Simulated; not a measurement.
**Te chain started as a zigzag under tension and compression**

The cell holds 2 atoms: 2 Te. Its edges and angles: a = 9.000 Å, b = 7.500 Å, c = 6.130 Å, α = 90.0°, β = 90.0°, γ = 90.0°. Vacuum lies along a and b. The structure's axis is c.

```yaml
method: DFT PBE, plane waves, PAW; relaxation at a fixed period (and 2 further levels or steps)
program: unnamed code
settings_of_one_run: stretch 1.3, cutoff 420 eV, 1×1×14 k-mesh, Fermi-Dirac occupations, smearing width 0.05 eV, collinear spin, starting moments 0.3 0.3 μB
cost: 20 runs, 16 min in all on 4 threads of Arm Neoverse V2, shared host (the runs of this entry)
notes: Values taken over the cell’s volume include its vacuum. The program’s warnings: seeded moment not kept. Spin-orbit coupling is left out. Spin-orbit coupling is left out, which matters for the bands of heavy atoms. No search over magnetic orders was made; another may lie lower.
relaxed_cell_length: 4.715 Å
conductance_at_period_x_0p88: 1.51 G₀
conductance_at_period_x_1p0: 2.00 G₀
conductance_at_period_x_1p13: 2.00 G₀
conductance_at_period_x_1p3: 3.00 G₀
absolute_moment_at_period_x_0p88: 0.223 μB
absolute_moment_at_period_x_1p0: 0 μB
absolute_moment_at_period_x_1p3: 0 μB
```

The conductance goes from 1.51 G₀ at the shortest period to 3.00 G₀ at the longest, as band edges move through the Fermi level. At the relaxed period it forms two rows 1.45 Å apart, with 2.77 Å between atoms of unlike rows and 4.72 Å along a row: a zigzag.

[Logs are printed without paths, hosts, clocks, repeated set-up lines and the standing remarks that a program may print on its own settings, such as how far it seeks lower states.]

[Hosts, paths, dates, database ids (printed as entryN), source tags and the programs' standing remarks are cut or masked in the printed files.]
